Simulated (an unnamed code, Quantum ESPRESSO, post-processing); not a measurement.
# Au(111), 5 layers against a metal electrode, part 3 of 5

How does the Fermi level of Au(111), 5 layers move as charge is added against a counter-electrode?

Quantum ESPRESSO 7.5; plane-wave DFT, PBE, GBRV ultrasoft pseudopotentials; geometry by the unnamed code with PAW datasets.

So far. Step 3 (Self-consistent run: charge -0.0216 e): Gauss's law asks for a slope of 180.95 q/A = -0.542 eV/Å in the gap; the run gives -0.540. Step 4 (Self-consistent run: charge -0.0108 e): The electrode's potential over the Fermi level goes from 2.987 to 4.155 eV, the far face's from 5.212 to 5.220 eV.

### 5. Self-consistent run

q2.in

```
&control
  prefix = 'q2'
  outdir = './out'
  pseudo_dir = './pseudo'
  calculation = 'scf'
  tprnfor = .true.
/
&system
  ibrav = 0
  nat = 5
  ntyp = 1
  ecutwfc = 40
  ecutrho = 200
  occupations = 'smearing'
  smearing = 'mv'
  degauss = 0.02
  assume_isolated = 'esm'
  esm_bc = 'bc3'
  tot_charge = 0.0
/
&electrons
  conv_thr = 1e-08
  mixing_beta = 0.4
  electron_maxstep = 120
  mixing_mode = 'local-TF'
  startingpot = 'file'
/
ATOMIC_SPECIES
  Au  196.9666  au_pbe_v1.uspp.F.UPF
CELL_PARAMETERS angstrom
  2.88499566719813 0.00000000000000 0.00000000000000
  1.44249783359907 2.49847953760162 0.00000000000000
  0.00000000000000 0.00000000000000 24.42235639320000
ATOMIC_POSITIONS crystal
  Au  0.666666666667 0.666666666667 -0.136902046916
  Au  0.000000000000 0.000000000000 -0.040449883916
  Au  0.333333333333 0.333333333333 0.056002278984
  Au  0.666666666667 0.666666666667 0.156679391927
  Au  -0.000000000000 -0.000000000000 0.259740316562
K_POINTS automatic
  12 12 1 0 0 0
```

Launch:

```sh
$ cp -r out/q1.save out/q2.save
$ OMP_NUM_THREADS=1 mpirun -n 4 pw.x -nk 4 -in q2.in > q2.out
```

Log:

```text
[banner, memory and clock lines left out]
Program PWSCF v.7.5 starts
[...]
Message from routine setup:
[...]
number of electrons       =        55.00
     number of Kohn-Sham states=           34
     kinetic-energy cutoff     =      40.0000  Ry
     charge density cutoff     =     200.0000  Ry
[...]
number of k points=    19  Marzari-Vanderbilt smearing, width (Ry)=  0.0200
[...]
Dense  grid:    56919 G-vectors     FFT dimensions: (  25,  25, 216)
[...]
The initial density is read from file :
[...]
negative rho (up, down):  5.750E-05 0.000E+00
     Starting wfcs are   45 randomized atomic wfcs
[...]
negative rho (up, down):  9.451E-05 0.000E+00
[...]
estimated scf accuracy    <       0.54094963 Ry
[...]
negative rho (up, down):  3.125E-04 0.000E+00
[...]
estimated scf accuracy    <       0.19483205 Ry
[...]
negative rho (up, down):  2.044E-04 0.000E+00
[...]
estimated scf accuracy    <       0.00463372 Ry
[...]
negative rho (up, down):  2.370E-06 0.000E+00
[...]
estimated scf accuracy    <       0.00245595 Ry
[...]
negative rho (up, down):  7.764E-08 0.000E+00
[...]
estimated scf accuracy    <       0.00066734 Ry
[...]
negative rho (up, down):  7.540E-08 0.000E+00
[...]
estimated scf accuracy    <       0.00055064 Ry
[...]
negative rho (up, down):  9.711E-08 0.000E+00
[...]
estimated scf accuracy    <       0.00043723 Ry
[...]
negative rho (up, down):  5.254E-08 0.000E+00
[...]
estimated scf accuracy    <       0.00057140 Ry
[...]
negative rho (up, down):  1.589E-07 0.000E+00
[...]
estimated scf accuracy    <       0.00046905 Ry
[...]
negative rho (up, down):  3.740E-07 0.000E+00
[...]
estimated scf accuracy    <       0.00013737 Ry
[...]
negative rho (up, down):  2.047E-07 0.000E+00
[...]
estimated scf accuracy    <       0.00003616 Ry
[...]
negative rho (up, down):  2.249E-07 0.000E+00
[...]
estimated scf accuracy    <       0.00002438 Ry
[...]
negative rho (up, down):  8.628E-06 0.000E+00
[...]
estimated scf accuracy    <       0.00000932 Ry
[...]
negative rho (up, down):  6.067E-07 0.000E+00
[...]
estimated scf accuracy    <       0.00002484 Ry
[...]
negative rho (up, down):  3.841E-07 0.000E+00
[...]
estimated scf accuracy    <       0.00000631 Ry
[...]
negative rho (up, down):  2.777E-05 0.000E+00
[...]
estimated scf accuracy    <       0.00000750 Ry
[...]
negative rho (up, down):  6.563E-05 0.000E+00
[...]
estimated scf accuracy    <       0.00003352 Ry
[...]
negative rho (up, down):  6.144E-05 0.000E+00
[...]
estimated scf accuracy    <       0.00002067 Ry
[...]
negative rho (up, down):  5.362E-05 0.000E+00
[...]
estimated scf accuracy    <       0.00000309 Ry
[...]
negative rho (up, down):  5.523E-05 0.000E+00
[...]
estimated scf accuracy    <       0.00000195 Ry
[...]
negative rho (up, down):  5.371E-05 0.000E+00
[...]
estimated scf accuracy    <       0.00000010 Ry
[...]
negative rho (up, down):  5.297E-05 0.000E+00
[...]
estimated scf accuracy    <       0.00000037 Ry
[...]
negative rho (up, down):  5.242E-05 0.000E+00
[...]
estimated scf accuracy    <       0.00000015 Ry
[...]
negative rho (up, down):  5.748E-05 0.000E+00
[...]
estimated scf accuracy    <       0.00000001 Ry
[...]
negative rho (up, down):  5.598E-05 0.000E+00
[...]
estimated scf accuracy    <       0.00000007 Ry
[...]
negative rho (up, down):  6.092E-05 0.000E+00
[...]
the Fermi energy is    -5.3375 ev
!    total energy              =    -574.89225907 Ry
     estimated scf accuracy    <          2.5E-09 Ry
     smearing contrib. (-TS)   =      -0.00032294 Ry
     internal energy E=F+TS    =    -574.89193613 Ry
[...]
one-electron contribution =  -48955.45247676 Ry
     hartree contribution      =   24504.92317017 Ry
     xc contribution           =    -311.14670011 Ry
     ewald contribution        =   24186.78407057 Ry
     convergence has been achieved in  26 iterations
     negative rho (up, down):  6.092E-05 0.000E+00
[...]
Total force =     0.024517     Total SCF correction =     0.000299
[...]
```

Hardware: 4 MPI ranks of Arm Neoverse V2, shared host.

Numbers from this step:

* Fermi energy: -5.338 eV
* vacuum line at the lower end of the cell, over the Fermi level: 5.217 eV
* slope of the potential above: 1.49e-4 eV/Å
* vacuum line at the upper end of the cell, over the Fermi level: 5.338 eV

The run needed 26 iterations to bring the estimated error under 1e-08 Ry.

The electrode's potential over the Fermi level goes from 4.155 to 5.338 eV, the far face's from 5.220 to 5.217 eV.

### 6. Self-consistent run: charge 0.0108 e

q3.in, as its differences from the input of step 5:

```diff
@@ -1,3 +1,3 @@
 &control
-  prefix = 'q2'
+  prefix = 'q3'
   outdir = './out'
@@ -18,3 +18,3 @@
   esm_bc = 'bc3'
-  tot_charge = 0.0
+  tot_charge = 0.0108
 /
```

Launch:

```sh
$ cp -r out/q2.save out/q3.save
$ OMP_NUM_THREADS=1 mpirun -n 4 pw.x -nk 4 -in q3.in > q3.out
```

Log:

```text
[banner, memory and clock lines left out]
Program PWSCF v.7.5 starts
[...]
Message from routine setup:
[...]
number of electrons       =        54.99
     number of Kohn-Sham states=           33
     kinetic-energy cutoff     =      40.0000  Ry
     charge density cutoff     =     200.0000  Ry
[...]
number of k points=    19  Marzari-Vanderbilt smearing, width (Ry)=  0.0200
[...]
Dense  grid:    56919 G-vectors     FFT dimensions: (  25,  25, 216)
[...]
The initial density is read from file :
[...]
negative rho (up, down):  6.090E-05 0.000E+00
     Starting wfcs are   45 randomized atomic wfcs
[...]
negative rho (up, down):  8.101E-05 0.000E+00
[...]
estimated scf accuracy    <       0.54364445 Ry
[...]
negative rho (up, down):  2.974E-04 0.000E+00
[...]
estimated scf accuracy    <       0.19815811 Ry
[...]
negative rho (up, down):  2.041E-04 0.000E+00
[...]
estimated scf accuracy    <       0.00503152 Ry
[...]
negative rho (up, down):  2.828E-06 0.000E+00
[...]
estimated scf accuracy    <       0.00270732 Ry
[...]
negative rho (up, down):  6.214E-08 0.000E+00
[...]
estimated scf accuracy    <       0.00069974 Ry
[...]
negative rho (up, down):  6.081E-08 0.000E+00
[...]
estimated scf accuracy    <       0.00055771 Ry
[...]
negative rho (up, down):  4.330E-07 0.000E+00
[...]
estimated scf accuracy    <       0.00047517 Ry
[...]
negative rho (up, down):  3.992E-08 0.000E+00
[...]
estimated scf accuracy    <       0.00073369 Ry
[...]
negative rho (up, down):  1.723E-07 0.000E+00
[...]
estimated scf accuracy    <       0.00057320 Ry
[...]
negative rho (up, down):  3.042E-07 0.000E+00
[...]
estimated scf accuracy    <       0.00017202 Ry
[...]
negative rho (up, down):  2.032E-07 0.000E+00
[...]
estimated scf accuracy    <       0.00004352 Ry
[...]
negative rho (up, down):  1.996E-07 0.000E+00
[...]
estimated scf accuracy    <       0.00002111 Ry
[...]
negative rho (up, down):  6.214E-06 0.000E+00
[...]
estimated scf accuracy    <       0.00001749 Ry
[...]
negative rho (up, down):  9.177E-07 0.000E+00
[...]
estimated scf accuracy    <       0.00001895 Ry
[...]
negative rho (up, down):  2.017E-06 0.000E+00
[...]
estimated scf accuracy    <       0.00000481 Ry
[...]
negative rho (up, down):  1.549E-05 0.000E+00
[...]
estimated scf accuracy    <       0.00000222 Ry
[...]
negative rho (up, down):  5.613E-05 0.000E+00
[...]
estimated scf accuracy    <       0.00000076 Ry
[...]
negative rho (up, down):  5.309E-05 0.000E+00
[...]
estimated scf accuracy    <       0.00000057 Ry
[...]
negative rho (up, down):  5.837E-05 0.000E+00
[...]
estimated scf accuracy    <       0.00000034 Ry
[...]
negative rho (up, down):  5.909E-05 0.000E+00
[...]
estimated scf accuracy    <       0.00000014 Ry
[...]
negative rho (up, down):  5.877E-05 0.000E+00
[...]
estimated scf accuracy    <       0.00000002 Ry
[...]
negative rho (up, down):  5.896E-05 0.000E+00
[...]
estimated scf accuracy    <       0.00000002 Ry
[...]
negative rho (up, down):  6.003E-05 0.000E+00
[...]
estimated scf accuracy    <       0.00000001 Ry
[...]
negative rho (up, down):  6.005E-05 0.000E+00
[...]
estimated scf accuracy    <       0.00000002 Ry
[...]
negative rho (up, down):  6.234E-05 0.000E+00
[...]
estimated scf accuracy    <       0.00000004 Ry
[...]
negative rho (up, down):  6.337E-05 0.000E+00
[...]
estimated scf accuracy    <       0.00000001 Ry
[...]
negative rho (up, down):  6.371E-05 0.000E+00
[...]
the Fermi energy is    -6.5331 ev
!    total energy              =    -574.88751524 Ry
     estimated scf accuracy    <          6.0E-10 Ry
     smearing contrib. (-TS)   =      -0.00031405 Ry
     internal energy E=F+TS    =    -574.88720119 Ry
[...]
one-electron contribution =  -48950.62791129 Ry
     hartree contribution      =   24500.09871666 Ry
     xc contribution           =    -311.14207712 Ry
     ewald contribution        =   24186.78407057 Ry
     convergence has been achieved in  27 iterations
     negative rho (up, down):  6.371E-05 0.000E+00
[...]
Total force =     0.024486     Total SCF correction =     0.000154
[...]
```

Numbers from this step:

* Fermi energy: -6.533 eV
* vacuum line at the lower end of the cell, over the Fermi level: 5.219 eV
* slope of the potential above: 0.2703 eV/Å
* vacuum line at the upper end of the cell, over the Fermi level: 6.532 eV

The electrode's potential over the Fermi level goes from 5.338 to 6.532 eV, the far face's from 5.217 to 5.219 eV.

### 7. SCF with pw.x: charge 0.0216 e

q4.in, as its differences from the input of step 6:

```diff
@@ -1,3 +1,3 @@
 &control
-  prefix = 'q3'
+  prefix = 'q4'
   outdir = './out'
@@ -18,3 +18,3 @@
   esm_bc = 'bc3'
-  tot_charge = 0.0108
+  tot_charge = 0.0216
 /
```

Launch:

```sh
$ cp -r out/q3.save out/q4.save
$ OMP_NUM_THREADS=1 mpirun -n 4 pw.x -nk 4 -in q4.in > q4.out
```

Log:

```text
[banner, memory and clock lines left out]
Program PWSCF v.7.5 starts
[...]
Message from routine setup:
[...]
number of electrons       =        54.98
     number of Kohn-Sham states=           33
     kinetic-energy cutoff     =      40.0000  Ry
     charge density cutoff     =     200.0000  Ry
[...]
number of k points=    19  Marzari-Vanderbilt smearing, width (Ry)=  0.0200
[...]
Dense  grid:    56919 G-vectors     FFT dimensions: (  25,  25, 216)
[...]
The initial density is read from file :
[...]
negative rho (up, down):  6.369E-05 0.000E+00
     Starting wfcs are   45 randomized atomic wfcs
[...]
negative rho (up, down):  8.710E-05 0.000E+00
[...]
estimated scf accuracy    <       0.54529840 Ry
[...]
negative rho (up, down):  3.090E-04 0.000E+00
[...]
estimated scf accuracy    <       0.19755697 Ry
[...]
negative rho (up, down):  2.079E-04 0.000E+00
[...]
estimated scf accuracy    <       0.00493867 Ry
[...]
negative rho (up, down):  3.401E-06 0.000E+00
[...]
estimated scf accuracy    <       0.00277056 Ry
[...]
negative rho (up, down):  6.779E-08 0.000E+00
[...]
estimated scf accuracy    <       0.00068848 Ry
[...]
negative rho (up, down):  6.606E-08 0.000E+00
[...]
estimated scf accuracy    <       0.00054391 Ry
[...]
negative rho (up, down):  7.998E-07 0.000E+00
[...]
estimated scf accuracy    <       0.00044783 Ry
[...]
negative rho (up, down):  1.581E-07 0.000E+00
[...]
estimated scf accuracy    <       0.00066679 Ry
[...]
negative rho (up, down):  1.127E-07 0.000E+00
[...]
estimated scf accuracy    <       0.00053733 Ry
[...]
negative rho (up, down):  2.349E-07 0.000E+00
[...]
estimated scf accuracy    <       0.00017000 Ry
[...]
negative rho (up, down):  1.921E-07 0.000E+00
[...]
estimated scf accuracy    <       0.00004939 Ry
[...]
negative rho (up, down):  2.100E-07 0.000E+00
[...]
estimated scf accuracy    <       0.00001919 Ry
[...]
negative rho (up, down):  2.454E-06 0.000E+00
[...]
estimated scf accuracy    <       0.00001749 Ry
[...]
negative rho (up, down):  1.321E-06 0.000E+00
[...]
estimated scf accuracy    <       0.00000609 Ry
[...]
negative rho (up, down):  3.063E-06 0.000E+00
[...]
estimated scf accuracy    <       0.00000345 Ry
[...]
negative rho (up, down):  1.824E-05 0.000E+00
[...]
estimated scf accuracy    <       0.00000166 Ry
[...]
negative rho (up, down):  6.037E-05 0.000E+00
[...]
estimated scf accuracy    <       0.00000072 Ry
[...]
negative rho (up, down):  5.196E-05 0.000E+00
[...]
estimated scf accuracy    <       0.00000028 Ry
[...]
negative rho (up, down):  5.818E-05 0.000E+00
[...]
estimated scf accuracy    <       0.00000010 Ry
[...]
negative rho (up, down):  5.994E-05 0.000E+00
[...]
estimated scf accuracy    <       0.00000003 Ry
[...]
negative rho (up, down):  5.901E-05 0.000E+00
[...]
estimated scf accuracy    <       0.00000002 Ry
[...]
negative rho (up, down):  6.608E-05 0.000E+00
[...]
the Fermi energy is    -7.7411 ev
!    total energy              =    -574.88183253 Ry
     estimated scf accuracy    <          5.4E-09 Ry
     smearing contrib. (-TS)   =      -0.00031073 Ry
     internal energy E=F+TS    =    -574.88152180 Ry
[...]
one-electron contribution =  -48945.76044345 Ry
     hartree contribution      =   24495.23216504 Ry
     xc contribution           =    -311.13731395 Ry
     ewald contribution        =   24186.78407057 Ry
     convergence has been achieved in  22 iterations
     negative rho (up, down):  6.608E-05 0.000E+00
[...]
Total force =     0.024530     Total SCF correction =     0.000424
[...]
```

This step gave:

```
Fermi energy                                                   : -7.741 eV
vacuum line at the lower end of the cell, over the Fermi level : 5.224 eV
slope of the potential above                                   : 0.5404 eV/Å
vacuum line at the upper end of the cell, over the Fermi level : 7.740 eV
```

The electrode's potential over the Fermi level goes from 6.532 to 7.740 eV, the far face's from 5.219 to 5.224 eV.

### 8. SCF with pw.x: charge 0.0432 e

q5.in, as its differences from the input of step 7:

```diff
@@ -1,3 +1,3 @@
 &control
-  prefix = 'q4'
+  prefix = 'q5'
   outdir = './out'
@@ -18,3 +18,3 @@
   esm_bc = 'bc3'
-  tot_charge = 0.0216
+  tot_charge = 0.0432
 /
```

Launch:

```sh
$ cp -r out/q4.save out/q5.save
$ OMP_NUM_THREADS=1 mpirun -n 4 pw.x -nk 4 -in q5.in > q5.out
```

Log:

```text
[banner, memory and clock lines left out]
Program PWSCF v.7.5 starts
[...]
Message from routine setup:
[...]
number of electrons       =        54.96
     number of Kohn-Sham states=           33
     kinetic-energy cutoff     =      40.0000  Ry
     charge density cutoff     =     200.0000  Ry
[...]
number of k points=    19  Marzari-Vanderbilt smearing, width (Ry)=  0.0200
[...]
Dense  grid:    56919 G-vectors     FFT dimensions: (  25,  25, 216)
[...]
The initial density is read from file :
[...]
negative rho (up, down):  6.606E-05 0.000E+00
     Starting wfcs are   45 randomized atomic wfcs
[...]
negative rho (up, down):  4.639E-04 0.000E+00
[...]
estimated scf accuracy    <       2.19679660 Ry
[...]
negative rho (up, down):  1.113E-03 0.000E+00
[...]
estimated scf accuracy    <       0.86881083 Ry
[...]
negative rho (up, down):  8.978E-04 0.000E+00
[...]
estimated scf accuracy    <       0.02186662 Ry
[...]
negative rho (up, down):  2.271E-04 0.000E+00
[...]
estimated scf accuracy    <       0.00746468 Ry
[...]
negative rho (up, down):  1.237E-05 0.000E+00
[...]
estimated scf accuracy    <       0.00539546 Ry
[...]
estimated scf accuracy    <       0.00381787 Ry
[...]
estimated scf accuracy    <       0.00094477 Ry
[...]
estimated scf accuracy    <       0.00058274 Ry
[...]
estimated scf accuracy    <       0.00023542 Ry
[...]
estimated scf accuracy    <       0.00026403 Ry
[...]
negative rho (up, down):  2.000E-08 0.000E+00
[...]
estimated scf accuracy    <       0.00006512 Ry
[...]
estimated scf accuracy    <       0.00009448 Ry
[...]
negative rho (up, down):  8.070E-08 0.000E+00
[...]
estimated scf accuracy    <       0.00008129 Ry
[...]
negative rho (up, down):  2.498E-06 0.000E+00
[...]
estimated scf accuracy    <       0.00001499 Ry
[...]
negative rho (up, down):  2.375E-06 0.000E+00
[...]
estimated scf accuracy    <       0.00000861 Ry
[...]
negative rho (up, down):  5.040E-05 0.000E+00
[...]
estimated scf accuracy    <       0.00000404 Ry
[...]
negative rho (up, down):  4.726E-05 0.000E+00
[...]
estimated scf accuracy    <       0.00000135 Ry
[...]
negative rho (up, down):  4.153E-05 0.000E+00
[...]
estimated scf accuracy    <       0.00000042 Ry
[...]
negative rho (up, down):  4.388E-05 0.000E+00
[...]
estimated scf accuracy    <       0.00000048 Ry
[...]
negative rho (up, down):  4.436E-05 0.000E+00
[...]
estimated scf accuracy    <       0.00000038 Ry
[...]
negative rho (up, down):  4.495E-05 0.000E+00
[...]
estimated scf accuracy    <       0.00000030 Ry
[...]
negative rho (up, down):  3.911E-05 0.000E+00
[...]
estimated scf accuracy    <       0.00000029 Ry
[...]
negative rho (up, down):  3.813E-05 0.000E+00
[...]
estimated scf accuracy    <       0.00000023 Ry
[...]
negative rho (up, down):  4.939E-05 0.000E+00
[...]
estimated scf accuracy    <       0.00000041 Ry
[...]
negative rho (up, down):  4.492E-05 0.000E+00
[...]
estimated scf accuracy    <       0.00000035 Ry
[...]
negative rho (up, down):  3.798E-05 0.000E+00
[...]
estimated scf accuracy    <       0.00000041 Ry
[...]
negative rho (up, down):  4.959E-05 0.000E+00
[...]
estimated scf accuracy    <       0.00000040 Ry
[...]
negative rho (up, down):  6.388E-05 0.000E+00
[...]
estimated scf accuracy    <       0.00000012 Ry
[...]
negative rho (up, down):  7.044E-05 0.000E+00
[...]
estimated scf accuracy    <       0.00000003 Ry
[...]
negative rho (up, down):  6.799E-05 0.000E+00
[...]
estimated scf accuracy    <       0.00000002 Ry
[...]
negative rho (up, down):  6.998E-05 0.000E+00
[...]
the Fermi energy is   -10.1814 ev
!    total energy              =    -574.86759464 Ry
     estimated scf accuracy    <          7.9E-09 Ry
     smearing contrib. (-TS)   =      -0.00032806 Ry
     internal energy E=F+TS    =    -574.86726658 Ry
[...]
one-electron contribution =  -48935.91463110 Ry
     hartree contribution      =   24485.39072943 Ry
     xc contribution           =    -311.12743548 Ry
     ewald contribution        =   24186.78407057 Ry
     convergence has been achieved in  31 iterations
     negative rho (up, down):  6.998E-05 0.000E+00
[...]
Total force =     0.024626     Total SCF correction =     0.000664
[...]
```

Read from the output:

```
Fermi energy                                                   : -10.18 eV
vacuum line at the lower end of the cell, over the Fermi level : 5.228 eV
slope of the potential above                                   : 1.081 eV/Å
vacuum line at the upper end of the cell, over the Fermi level : 10.18 eV
```

The electrode's potential over the Fermi level goes from 7.740 to 10.178 eV, the far face's from 5.224 to 5.228 eV.

Gauss's law asks for a slope of 180.95 q/A = 1.084 eV/Å in the gap; the run gives 1.081.

Each curve counts from the Fermi level of its own run.

The potential energy (potential at -0.0216 e) oscillates, so the rows of the table below give means over windows of 1.24 Å about each position, cut where the curve ends. Its maxima inside the range that stand out by 2 % of the span (Å: eV): -3.4: -1.82, -2.1: 0.440, -1.0: -2.17, 0.2: 0.370, 1.4: -2.06, 2.6: 1.10, 3.8: -2.08, 5.1: 1.58, 6.3: -1.65, 8.5: 4.80. Its minima: -3.7: -2.49, -2.9: -2.65, -1.5: -3.00, -0.6: -2.99, 0.9: -2.90, 1.8: -2.88, 3.4: -2.85, 4.3: -2.84, 5.9: -2.43, 6.8: -2.32.

The runs together. Table of potential energy by z; means over each step:

```tsv
z (Å)	potential at -0.0216 e (eV)	potential at -0.0108 e (eV)	potential at 0 e (eV)	potential at 0.0108 e (eV)	potential at 0.0216 e (eV)	potential at 0.0432 e (eV)
-11.59	5.21	5.22	5.22	5.22	5.22	5.23
-10.35	5.21	5.22	5.22	5.22	5.22	5.23
-9.11	5.21	5.22	5.22	5.22	5.22	5.23
-7.87	5.21	5.22	5.22	5.22	5.22	5.23
-6.63	5.20	5.21	5.21	5.21	5.21	5.22
-5.39	4.87	4.88	4.88	4.88	4.88	4.89
-4.15	0.0289	0.0373	0.0342	0.0350	0.0382	0.0391
-2.91	-1.80	-1.79	-1.79	-1.79	-1.79	-1.79
-1.67	-1.61	-1.61	-1.61	-1.61	-1.61	-1.61
-0.43	-1.85	-1.84	-1.84	-1.84	-1.84	-1.85
0.81	-1.78	-1.78	-1.78	-1.78	-1.78	-1.79
2.05	-1.33	-1.33	-1.33	-1.34	-1.34	-1.34
3.29	-1.67	-1.67	-1.67	-1.67	-1.67	-1.67
4.53	-1.14	-1.13	-1.13	-1.13	-1.13	-1.12
5.77	-1.17	-1.16	-1.15	-1.14	-1.13	-1.11
7.01	-0.455	-0.441	-0.428	-0.414	-0.398	-0.366
8.25	4.55	4.69	4.84	5.00	5.17	5.51
9.49	4.43	4.87	5.32	5.78	6.26	7.22
10.73	3.79	4.55	5.34	6.13	6.94	8.57
11.97	3.25	4.29	5.34	6.40	7.48	9.65
```

### 9. Potential against charge, and the capacitance

Read from the output:

- mean capacitance (straight-line fit): 2.002 μF/cm²
- effective gap ε₀/C: 4.423 Å

Electrode's potential less the Fermi level against charge of the slab:

```tsv
charge of the slab (1e13 e/cm²)	electrode's potential less the Fermi level (eV)
-3.00	2.99
-1.50	4.15
0.00	5.34
1.50	6.53
3.00	7.74
5.99	10.2
```

The differential capacitance by charge of the slab:

```tsv
charge of the slab (1e13 e/cm²)	differential capacitance (μF/cm²)
-2.25	2.06
-0.75	2.03
0.75	2.01
2.25	1.99
4.49	1.97
```

(Part 3 of 5 ends here.)

[Logs are printed without paths, hosts, clocks, repeated set-up lines and the standing remarks that a program may print on its own settings, such as how far it seeks lower states.]

[Hosts, paths, dates, database ids (printed as entryN), source tags and the programs' standing remarks are cut or masked in the printed files.]

[Maps of the electrostatic potential energy from the unnamed code leave out the sawtooth potential of an applied field or a dipole correction, so their vacuum need not be flat; planar profiles and work functions include it.]
